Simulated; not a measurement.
# I on Rh(100): change of the work function, part 4 of 5

How does I on the top site change the work function of Rh(100) as the layer fills?

unnamed code; plane-wave DFT, PBEsol, unnamed-code PAW (the session's first sound run).

So far, work function, upper face (eV): step 2 (the clean slab) 5.20; step 3 (37 atoms, coverage 0.111 ML, cell 3x3) 5.16; step 4 (17 atoms, coverage 0.25 ML, cell 2x2) 5.07; step 5 (18 atoms, coverage 0.5 ML, cell 2x2) 4.87.

### 6. Work function against coverage

This step: plane-wave DFT, PBEsol, unnamed-code PAW; work function against coverage (unnamed code).

The runs are now put side by side.

Numbers from this step:

```yaml
work_function_of_the_clean_face: 5.205 eV
largest_change_of_the_work_function: -0.3321 eV
```

The work function of the covered face by coverage:

```
coverage (adsorbates/nm²)  work function of the covered face (eV)
                     0.00                                    5.20
                     1.54                                    5.16
                     3.46                                    5.07
                     6.93                                    4.87
```

The dipole per adsorbate comes from the change of the cell's dipole. Coverage, by row:

```
coverage (1/nm²)  coverage (ML)  work function (eV)  change (eV)  dipole per adsorbate, positive end outwards (debye)  mean height of the added atoms over the highest substrate atom (Å)
           1.539         0.1111               5.156     -0.04877                                                  0.1                                                               2.462
           3.463           0.25               5.068       -0.137                                                0.115                                                               2.433
           6.925            0.5               4.873      -0.3321                                                0.137                                                               2.475
```

### 7. The 0.25 ML cell at another level of theory, cutoff 2100 eV, functional PBE

This step: plane-wave DFT, PBE, JTH PAW (unnamed code).

System of this step: Rh16I (I/Rh(100)). The cell holds 17 atoms: 16 Rh and 1 I. Its edges and angles: a = 5.374 Å, b = 5.374 Å, c = 26.540 Å, α = 90.0°, β = 90.0°, γ = 90.0°. Vacuum lies along c.

The geometry is kept and the functional is PBE; other changes against the main runs: JTH PAW files and cutoff 420 → 2100.

input.yaml reads:

```yaml
crystal:
  lattice:
    - [5.374011537, 0.0, 0.0]
    - [0.0, 5.374011537, 0.0]
    - [0.0, 0.0, 26.5402025837]
  atoms:
    - { symbol: Rh, position: [0.25, 0.25, 0.3391081877] }
    - { symbol: Rh, position: [0.0, 0.0, 0.410697694] }
    - { symbol: Rh, position: [0.2508836194, 0.2508836194, 0.481590621] }
    - { symbol: Rh, position: [0.0, 0.0, 0.5488386364] }
    - { symbol: Rh, position: [0.25, 0.75, 0.3391081877] }
    - { symbol: Rh, position: [0.0, 0.5, 0.410697694] }
    - { symbol: Rh, position: [0.2508836194, 0.7491163806, 0.481590621] }
    - { symbol: Rh, position: [0.0, 0.5, 0.551071063] }
    - { symbol: Rh, position: [0.75, 0.25, 0.3391081877] }
    - { symbol: Rh, position: [0.5, 0.0, 0.410697694] }
    - { symbol: Rh, position: [0.7491163806, 0.2508836194, 0.481590621] }
    - { symbol: Rh, position: [0.5, 0.0, 0.551071063] }
    - { symbol: Rh, position: [0.75, 0.75, 0.3391081877] }
    - { symbol: Rh, position: [0.5, 0.5, 0.410697694] }
    - { symbol: Rh, position: [0.7491163806, 0.7491163806, 0.481590621] }
    - { symbol: Rh, position: [0.5, 0.5, 0.5501908124] }
    - { symbol: I, position: [0.0, 0.0, 0.6427360935] }
kpoints:
  mp_grid: { grid: [6, 6, 1] }
hamiltonian:
  xc: pbe
  pseudopotentials: { kind: paw, source: jth }
scf:
  occupations: { method: fermi_dirac, width: 0.1 }
  convergence: { dr2_threshold: 1.0e-08 }
efield:
  axis: 3
  dipole_correction: true
  ramp_position: 0.97
  ramp_width: 0.06
output:
  write_potential: true
  write_density: true
  volumetric_format: npy
```

Run with:

```sh
$ dft run input.yaml --threads 4 --pin off --max-ram 12288MiB --backend cpu --events-out ev --progress --plain --runs-dir out
```

Numbers of over 12 decimals in the logs are rounded to 6 here.

What it wrote:

```text
Warning: <dir> the checks of this Rh dataset prove no rule for summing its radial tables, as where they were carried onto another mesh than they were made on, and Gregory's rule is taken, under which a leading mesh point left out moves its sums only by what lay on the interval it spanned. That does not make them correct, and they differ from Quantum ESPRESSO's on this file; a re-export a fraction of a mesh step off can move them. hamiltonian.pseudopotentials.radial_quadrature: simpson_from_first_knot sums it by `pw.x`'s rule; on a PAW file no value gives `pw.x`'s numbers. What more to know: hamiltonian.pseudopotentials.radial_quadrature, in the input reference
Warning: <dir> the checks of this I dataset prove no rule for summing its radial tables, as where they were carried onto another mesh than they were made on, and Gregory's rule is taken, under which a leading mesh point left out moves its sums only by what lay on the interval it spanned. That does not make them correct, and they differ from Quantum ESPRESSO's on this file; a re-export a fraction of a mesh step off can move them. hamiltonian.pseudopotentials.radial_quadrature: simpson_from_first_knot sums it by `pw.x`'s rule; on a PAW file no value gives `pw.x`'s numbers. What more to know: hamiltonian.pseudopotentials.radial_quadrature, in the input reference
[...]
Crystal: 17 atoms, lattice volume = 766.481 Å³
Basis set: ecut = 2100 eV, 167335 PW (Γ)
Bands: 168, of which v1, the nominal top of the filled ones, is band 140 counted from 1 (139 counted from 0)
Symmetry: 8 space group operations
[...]
k-points: 10 of 36
[...]
SCF iter   1: F=—  HF=-107506.525721 eV  |F-HF|=—  |Δ(HF+E_count)|=         —  Δρ=5.20e-2  dr2=2.54e1  ethr=3.10e-3  p=-0.000 e·Å  D=-4.14e-8 V/Å  ΔV_dip=0.00 eV  dr2_dipole=2.93e-1  V_vac-E_F(+/−)=5.82/5.82 eV  ⟨swp⟩=18.0  Hψ=18791  notcnv=0  defer=49
[...]
SCF iter  11: F=-107499.488259 eV  HF=-107499.488259 eV  |F-HF|=1.56e-9  |Δ(HF+E_count)|=   3.01e-9  Δρ=6.02e-7  dr2=4.81e-9  ethr=3.58e-12  p=0.011 e·Å  D=2.65e-3 V/Å  ΔV_dip=-0.07 eV  dr2_dipole=1.86e-10  V_vac-E_F(+/−)=5.02/5.09 eV  ⟨swp⟩=23.4  Hψ=10271  notcnv=0
SCF 1 converged in 11 iterations: F = -107499.488259 eV  dr2 = 4.81e-9
[...]
WARN: The input density's exchange-correlation potential varies sharply where the density is thin. Do not read a vacuum level from v_tot or v_xc, or from such a field of the output density. On a cell that repeats whose density bears no net charge and no dipole along the vacuum's axis use v_es (v_loc + v_h of the components); under efield.dipole_correction with no amplitude use v_es + v_field, which holds any external [...]
SCF converged after 11 iterations
the last check of whether an eigenvalue changes by more than its tolerance under the output density was not made (no_room)
Free energy (F): -107499.488259 eV
[...]
Internal energy: -107498.470198 eV  (E = F + TS)
E sigma→0 (E₀):  -107498.979229 eV
Entropy (-TS):   -1.018061 eV (-59.886 meV/atom)
Fermi energy:    3.433072 eV
Dipole field:    D = 0.002636 V/Å  (p = 0.011165 e·Å, saw-weighted, corrected)
Work function:   Φ+ = 5.0178 eV   Φ− = 5.0877 eV
[...]
--- Band table (eV; the first three rows and the last of 10) ---
  k-point 0: bands = [... 136 lower, 3.5458, 3.7354, 3.8001, 3.8583, 3.8972, 3.8972, 3.9123, 3.9296, ... 24 higher]
  k-point 1: bands = [... 136 lower, 3.5505, 3.6211, 3.6221, 3.6726, 3.6813, 3.7519, 3.8257, 3.9638, ... 24 higher]
  k-point 2: bands = [... 136 lower, 3.3885, 3.4069, 3.4073, 3.4464, 3.4812, 3.5698, 3.7737, 3.8114, ... 24 higher]
  k-point 9: bands = [... 136 lower, 2.4630, 2.6414, 2.6414, 2.7107, 3.0503, 3.0572, 3.0690, 3.0690, ... 24 higher]
```

It took 11 min on 4 threads of Arm Neoverse V1, shared host; peak memory 10 GiB.

In the SCF lines HF is the Harris–Foulkes energy and dr2 the Hartree energy of the density residual, in eV; the loop may stop once dr2 is under the threshold and the program's other checks hold. Hψ counts applications of the Hamiltonian.

Numbers from this step:

| Quantity | Value |
| --- | --- |
| energy at zero smearing | -107498.9792 eV |
| work function, upper face | 5.018 eV |
| work function, lower face | 5.088 eV |
| dipole along the normal | 0.01117 e·Å |
| step between the vacuum levels | -0.06996 eV |

The work function comes to 5.02 eV, -0.05 eV from the first level.

### 8. The 0.25 ML cell at another level of theory, cutoff 420 eV, functional revpbe

This step: plane-wave DFT, revPBE, unnamed-code PAW (unnamed code).

The geometry is kept and the functional is revPBE.

Edit input.yaml of step 7 so:

```diff
@@ -26,4 +26,3 @@
 hamiltonian:
-  xc: pbe
-  pseudopotentials: { kind: paw, source: jth }
+  xc: revpbe
 scf:
```

What it wrote:

```text
[...]
Crystal: 17 atoms, lattice volume = 766.481 Å³
Basis set: ecut = 420 eV, 14873 PW (Γ)
Bands: 174, of which v1, the nominal top of the filled ones, is band 145 counted from 1 (144 counted from 0)
Symmetry: 8 space group operations
[...]
k-points: 10 of 36
[...]
SCF iter   1: F=—  HF=-110044.232557 eV  |F-HF|=—  |Δ(HF+E_count)|=         —  Δρ=9.26e-3  dr2=6.80e0  ethr=1.77e-3  p=0.047 e·Å  D=1.11e-2 V/Å  ΔV_dip=-0.29 eV  dr2_dipole=2.10e0  V_vac-E_F(+/−)=4.53/4.82 eV  ⟨swp⟩=8.6  Hψ=7891  notcnv=0  defer=41
[...]
SCF iter  11: F=-110044.155992 eV  HF=-110044.155992 eV  |F-HF|=4.16e-8  |Δ(HF+E_count)|=   2.61e-7  Δρ=6.07e-7  dr2=4.84e-9  ethr=3.46e-12  p=-0.002 e·Å  D=-3.95e-4 V/Å  ΔV_dip=0.01 eV  dr2_dipole=6.46e-12  V_vac-E_F(+/−)=4.94/4.93 eV  ⟨swp⟩=16.3  Hψ=6006  notcnv=0
SCF 1 converged in 11 iterations: F = -110044.155992 eV  dr2 = 4.84e-9
[...]
SCF converged after 11 iterations
Free energy (F): -110044.155992 eV
[...]
Internal energy: -110043.134473 eV  (E = F + TS)
E sigma→0 (E₀):  -110043.645232 eV
Entropy (-TS):   -1.021518 eV (-60.089 meV/atom)
Fermi energy:    3.507587 eV
Dipole field:    D = -0.000397 V/Å  (p = -0.001681 e·Å, saw-weighted, corrected)
Work function:   Φ+ = 4.9400 eV   Φ− = 4.9294 eV
[...]
--- Band table (eV; the first three rows and the last of 10) ---
  k-point 0: bands = [... 141 lower, 3.6194, 3.8024, 3.8796, 3.9284, 3.9658, 3.9658, 3.9807, 3.9977, ... 25 higher]
  k-point 1: bands = [... 141 lower, 3.6227, 3.6907, 3.6972, 3.7479, 3.7523, 3.8234, 3.8955, 4.0323, ... 25 higher]
  k-point 2: bands = [... 141 lower, 3.4609, 3.4784, 3.4885, 3.5182, 3.5530, 3.6462, 3.8441, 3.8863, ... 25 higher]
  k-point 9: bands = [... 141 lower, 2.5424, 2.7165, 2.7165, 2.7870, 3.1246, 3.1309, 3.1432, 3.1432, ... 25 higher]
```

Elapsed: 60 s, on 4 threads; peak memory 3.2 GiB; 4 min of CPU time.

This step gave:

| Quantity | Value |
| --- | --- |
| energy at zero smearing | -110043.6452 eV |
| work function, upper face | 4.940 eV |
| dipole along the normal | -0.001681 e·Å |

The work function comes to 4.94 eV, -0.13 eV from the first level.

### 9. The 0.25 ML cell at another level of theory, cutoff 1197.3 eV, functional PBE

This step: plane-wave DFT, PBE, norm-conserving (unnamed code).

The geometry is kept and the functional is PBE; other changes against the main runs: norm-conserving files and cutoff 420 → 1197.3.

Edit input.yaml of step 8 so:

```diff
@@ -26,3 +26,4 @@
 hamiltonian:
-  xc: revpbe
+  xc: pbe
+  pseudopotentials: { kind: nc }
 scf:
```

What it wrote:

```text
[...]
Crystal: 17 atoms, lattice volume = 766.481 Å³
Basis set: ecut = 1197.300995 eV, 72105 PW (Γ)
Bands: 168, of which v1, the nominal top of the filled ones, is band 140 counted from 1 (139 counted from 0)
Symmetry: 8 space group operations
[...]
k-points: 10 of 36
[...]
k-point 0: bands = [... 136 lower, 3.4952, 3.6846, 3.7508, 3.8080, 3.8452, 3.8452, 3.8604, 3.8777, ... 24 higher]
  k-point 1: bands = [... 136 lower, 3.5011, 3.5705, 3.5716, 3.6220, 3.6310, 3.7008, 3.7738, 3.9130, ... 24 higher]
  k-point 2: bands = [... 136 lower, 3.3392, 3.3565, 3.3587, 3.3964, 3.4313, 3.5208, 3.7232, 3.7614, ... 24 higher]
  k-point 9: bands = [... 136 lower, 2.4153, 2.5935, 2.5935, 2.6632, 2.9989, 3.0061, 3.0177, 3.0177, ... 24 higher]
[key lines of the parts left out:]
SCF converged after 9 iterations
Free energy (F): -51394.853085 eV
Fermi energy:    3.383524 eV
Dipole field:    D = 0.002404 V/Å  (p = 0.010181 e·Å, saw-weighted, corrected)
Work function:   Φ+ = 5.0224 eV   Φ− = 5.0862 eV
```

Elapsed: 3.8 min, on 4 threads; peak memory 10 GiB; 15 min of CPU time.

The work function comes to 5.02 eV, -0.05 eV from the first level.

### 10. The 0.25 ML cell at another level of theory, cutoff 420 eV, functional PBE

This step: plane-wave DFT, PBE, unnamed-code PAW (unnamed code).

The geometry is kept and the functional is PBE.

Edit input.yaml of step 9 so:

```diff
@@ -27,3 +27,2 @@
   xc: pbe
-  pseudopotentials: { kind: nc }
 scf:
```

What it wrote:

```text
[...]
Crystal: 17 atoms, lattice volume = 766.481 Å³
Basis set: ecut = 420 eV, 14873 PW (Γ)
Bands: 174, of which v1, the nominal top of the filled ones, is band 145 counted from 1 (144 counted from 0)
Symmetry: 8 space group operations
[...]
k-points: 10 of 36
[...]
k-point 0: bands = [... 141 lower, 3.5184, 3.7052, 3.7732, 3.8302, 3.8671, 3.8671, 3.8823, 3.8995, ... 25 higher]
  k-point 1: bands = [... 141 lower, 3.5234, 3.5927, 3.5935, 3.6447, 3.6535, 3.7233, 3.7962, 3.9344, ... 25 higher]
  k-point 2: bands = [... 141 lower, 3.3613, 3.3789, 3.3816, 3.4191, 3.4540, 3.5435, 3.7448, 3.7836, ... 25 higher]
  k-point 9: bands = [... 141 lower, 2.4383, 2.6163, 2.6163, 2.6860, 3.0232, 3.0303, 3.0419, 3.0419, ... 25 higher]
[key lines of the parts left out:]
SCF converged after 11 iterations
Free energy (F): -109951.890066 eV
Fermi energy:    3.406275 eV
Dipole field:    D = 0.002256 V/Å  (p = 0.009556 e·Å, saw-weighted, corrected)
Work function:   Φ+ = 5.0257 eV   Φ− = 5.0856 eV
```

Elapsed: 59 s, on 4 threads; peak memory 3.2 GiB; 3.9 min of CPU time.

The work function comes to 5.03 eV, -0.04 eV from the first level.

### 11. Comparing the runs

Times are for 4 threads of Arm Neoverse V1, shared host. The runs compared:

```
no.  functional  work function, upper face (eV)  dipole along the normal (e·Å)     time  memory (GiB)
  1         pbe                           5.018                        0.01117   11 min            10
  2      revpbe                           4.940                      -0.001681     60 s           3.2
  3         pbe                           5.022                        0.01018  3.8 min            10
  4         pbe                           5.026                       0.009556     59 s           3.2
```

### 12. Varying the input

This step: plane-wave DFT, PBEsol, unnamed-code PAW (unnamed code).

System of this step: Rh8I (I/Rh(100)). The cell holds 18 atoms: 16 Rh and 2 I. Cell: a = 5.374 Å, b = 5.374 Å, c = 26.540 Å, α = 90.0°, β = 90.0°, γ = 90.0°. Vacuum lies along c.

An input spoilt on purpose, to show how the run answers: it repeats the earlier run at 0.5 ML with efield.ramp_width from 0.06 to 0.9, and scf.max_iter set to 100.

input.yaml reads:

```yaml
crystal:
  lattice:
    - [5.374011537, 0.0, 0.0]
    - [0.0, 5.374011537, 0.0]
    - [0.0, 0.0, 26.5402025837]
  atoms:
    - { symbol: Rh, position: [0.25, 0.25, 0.3391081877] }
    - { symbol: Rh, position: [0.0, 0.0, 0.410697694] }
    - { symbol: Rh, position: [0.25, 0.25, 0.4816325056] }
    - { symbol: Rh, position: [0.0, 0.0, 0.5497208447] }
    - { symbol: Rh, position: [0.25, 0.75, 0.3391081877] }
    - { symbol: Rh, position: [0.0, 0.5, 0.410697694] }
    - { symbol: Rh, position: [0.25, 0.75, 0.4816325056] }
    - { symbol: Rh, position: [0.0, 0.5, 0.5497208447] }
    - { symbol: Rh, position: [0.75, 0.25, 0.3391081877] }
    - { symbol: Rh, position: [0.5, 0.0, 0.410697694] }
    - { symbol: Rh, position: [0.75, 0.25, 0.4816325056] }
    - { symbol: Rh, position: [0.5, 0.0, 0.5497208447] }
    - { symbol: Rh, position: [0.75, 0.75, 0.3391081877] }
    - { symbol: Rh, position: [0.5, 0.5, 0.410697694] }
    - { symbol: Rh, position: [0.75, 0.75, 0.4816325056] }
    - { symbol: Rh, position: [0.5, 0.5, 0.5497208447] }
    - { symbol: I, position: [0.0, 0.0, 0.6608918123] }
    - { symbol: I, position: [0.5, 0.5, 0.6608918123] }
kpoints:
  mp_grid: { grid: [6, 6, 1] }
hamiltonian:
  xc: pbesol
scf:
  occupations: { method: fermi_dirac, width: 0.1 }
  convergence: { dr2_threshold: 1.0e-08 }
  max_iter: 100
efield:
  axis: 3
  dipole_correction: true
  ramp_position: 0.97
  ramp_width: 0.9
relax:
  f_tol: 0.02
  max_steps: 60
  constraints: [{ sites: [0, 1, 4, 5, 8, 9, 12, 13] }]
output:
  bader: true
  dos: { projected: true, e_range: [-8, 4] }
  write_potential: true
  write_density: true
  volumetric_format: npy
```

What it wrote:

```text
The last accepted step is kept in <dir> (removed where the run ends without a failure and the disk answers)
Engine: dft, aarch64-unknown-linux-gnu
Pseudopotentials: kind: paw
Pseudopotential: Rh, paw, valence charge 17, recommended cutoff 420 eV (normal), Rh.paw
Pseudopotential: I, paw, valence charge 17, recommended cutoff 420 eV (normal), I.paw
Functional definition: PBEsol
  exchange = pbesol_x
  correlation = pbesol_c
Crystal: 18 atoms, lattice volume = 766.481 Å³
Basis set: ecut = 420 eV, 14873 PW (Γ), exchange–correlation on 72×72×360 points (8 copies of the dense FFT grid, shifted against one another)
Bands: 184, of which v1, the nominal top of the filled ones, is band 153 counted from 1 (152 counted from 0)
Symmetry: 16 space group operations
Space group: P4mm (ITA 99), of the structure as read, at distance tolerance 9.2e-5 Å
k-points: 10 of 36
Non-local potential: Rh, projectors of the file, l = 0: 3, l = 1: 2, l = 2: 2, l = 3: 1
Non-local potential: I, projectors of the file, l = 0: 2, l = 1: 2, l = 2: 2, l = 3: 2
PAW form: soft (Blöchl's): semilocal exchange-correlation on the pseudo side does not see the compensation charge
PAW frozen core: Rh, regenerated for the run's functional, and the local potential with it (the file was generated under x = pbe(κ = 0.804, μ = 0.219515), c = pbe(β = 0.066725))
PAW frozen core: I, regenerated for the run's functional, and the local potential with it (the file was generated under x = pbe(κ = 0.804, μ = 0.219515), c = pbe(β = 0.066725))
PAW one-centre angular grid: Rh, 590 points (default); XC on 64 Gauss nodes
PAW one-centre angular grid: I, 590 points (default); XC on 64 Gauss nodes
Initial density: superposition of atomic densities (neutral atoms: chi_scale 0, normalization atom), corrected by the library's trained network
Initial wavefunctions: pseudopotential atomic-orbital guess
Functional: x = pbesol(κ = 0.804, μ = 0.123457), c = pbesol(β = 0.046)
Error: efield: ion 0 (Rh) at fractional coordinate 0.3391 along the field axis lies inside the sawtooth ramp with 2 of the planes that the density is read on at each end, [0.9589, 0.8811] — the ramp must sit in vacuum (an ion there feels the fictitious reversed slope); set or move the ramp (efield.ramp_position / ramp_width) or move the geometry
```

Elapsed: 0.47 s, on 4 threads; peak memory 0.96 GiB.

The input was rejected at the start.

The program's message: “Error: efield: ion 0 (Rh) at fractional coordinate 0.3391 along the field axis lies inside the sawtooth ramp with 2 of the planes that the density is read on at each end, [0.9589, 0.8811] — the ramp m …”

The fault put into the input: a ramp so wide that it reaches the atoms.

(Part 4 of 5 ends here.)

[Logs are printed without paths, hosts, clocks, repeated set-up lines and the standing remarks that a program may print on its own settings, such as how far it seeks lower states.]

[Hosts, paths, dates, database ids (printed as entryN), source tags and the programs' standing remarks are cut or masked in the printed files.]

[Maps of the electrostatic potential energy from the unnamed code leave out the sawtooth potential of an applied field or a dipole correction, so their vacuum need not be flat; planar profiles and work functions include it.]
